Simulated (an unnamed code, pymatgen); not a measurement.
# Powder pattern of LuGaNiC

Space group P4/nmm (no. 129, origin choice 1), a = 3.4830 Å, c = 9.3435 Å.

```csv
site,atom,x,y,z
2c,Lu,1/2,0,0.1249
2c,Ga,0,1/2,0.3282
2b,Ni,1/2,1/2,1/2
2c,C,1/2,0,0.8781
```

A made-up structure: cell and coordinates come from a PBEsol relaxation of a made-up starting structure.

Q: Which lines appear with neutrons of λ = 1.494 Å between 0° and 75°, and how strong are they (lines of intensity 0.5 or more; isotropic B of 0.49 Å² (Lu), 0.64 Å² (Ga), 0.51 Å² (Ni) and 0.77 Å² (C))?

| 2θ (°) | d (Å) | I | hkl |
| --- | --- | --- | --- |
| 9.171 | 9.3435 | 15.4 | 001 |
| 18.402 | 4.6718 | 11.1 | 002 |
| 26.463 | 3.2637 | 17.6 | 101 |
| 27.755 | 3.1145 | 18.2 | 003 |
| 31.033 | 2.7924 | 16.6 | 102 |
| 35.312 | 2.4629 | 16.8 | 110 |
| 36.560 | 2.3815 | 76.1 | 111 |
| 37.301 | 2.3359 | 2.6 | 004 |
| 40.104 | 2.1787 | 45.0 | 112 |
| 45.294 | 1.9400 | 9.3 | 104 |
| 45.496 | 1.9319 | 11.7 | 113 |
| 47.124 | 1.8687 | 26.4 | 005 |
| 50.800 | 1.7415 | 71.7 | 200 |
| 51.739 | 1.7120 | 2.2 | 201 |
| 52.303 | 1.6948 | 100.0 | 114 |
| 53.955 | 1.6467 | 2.8 | 105 |
| 54.486 | 1.6318 | 5.6 | 202 |
| 57.330 | 1.5573 | 8.1 | 006 |
| 58.180 | 1.5365 | 7.5 | 211 |
| 58.870 | 1.5200 | 17.8 | 203 |
| 60.236 | 1.4887 | 2.1 | 115 |
| 60.731 | 1.4777 | 9.8 | 212 |
| 64.691 | 1.3962 | 3.6 | 204 |
| 69.157 | 1.3162 | 1.4 | 116 |
| 70.397 | 1.2960 | 8.4 | 214 |
| 71.793 | 1.2740 | 50.5 | 205 |
| 73.643 | 1.2464 | 3.7 | 107 |
| 74.689 | 1.2314 | 37.0 | 220 |

The strongest lines are 114 at 52.30°, 111 at 36.56° and 200 at 50.80°. These are simulated lines (pymatgen; kinematic powder neutron diffraction, constant wavelength, bound coherent scattering lengths of natural elements, Lorentz factor 1/(sin² θ cos θ), nuclear scattering alone).

Intensity goes as |F|² × multiplicity × Lorentz factor, with F = Σ b exp(−B s²) × Σ exp 2πi(hx + ky + lz) over the elements, s = sin θ/λ (b in fm):

| hkl | s (Å⁻¹) | Lu: b·T × phase sum | Ga: b·T × phase sum | Ni: b·T × phase sum | C: b·T × phase sum | abs F | m | L | I |
| --- | --- | --- | --- | --- | --- | --- | --- | --- | --- |
| 114 | 0.295 | 6.91 × (2.00) | 6.89 × (0.77) | 9.85 × (2.00) | 6.22 × (1.99) | 51.2 | 8 | 5.7 | 100.0 |
| 113 | 0.259 | 6.98 × (1.41) | 6.98 × (-1.99) | 9.95 × (-2.00) | 6.31 × (1.33) | 15.6 | 8 | 7.3 | 11.7 |
| 201 | 0.292 | 6.91 × (1.42) | 6.90 × (-0.94) | 9.86 × (-2.00) | 6.22 × (1.44) | 7.5 | 8 | 5.8 | 2.2 |

For 114, |F| is 86 % of what all atoms in phase would give; for 201 it is 13 %.

Wall times of the underlying runs (LuGaNiC), all on 4 threads of Arm Neoverse V2, shared host:

| program | run | level | atoms | k-mesh | cutoff | wall time |
| --- | --- | --- | --- | --- | --- | --- |
| pymatgen | neutron powder pattern | – | – | – | – | 1.1 s |
| unnamed code | cell relaxation | PBEsol, spin-polarised | 8 | 7×7×4 | 420 eV | 2.6 min |

[Logs are printed without paths, hosts, clocks, repeated set-up lines and the standing remarks that a program may print on its own settings, such as how far it seeks lower states.]

[A formula made up here can match a known compound.]
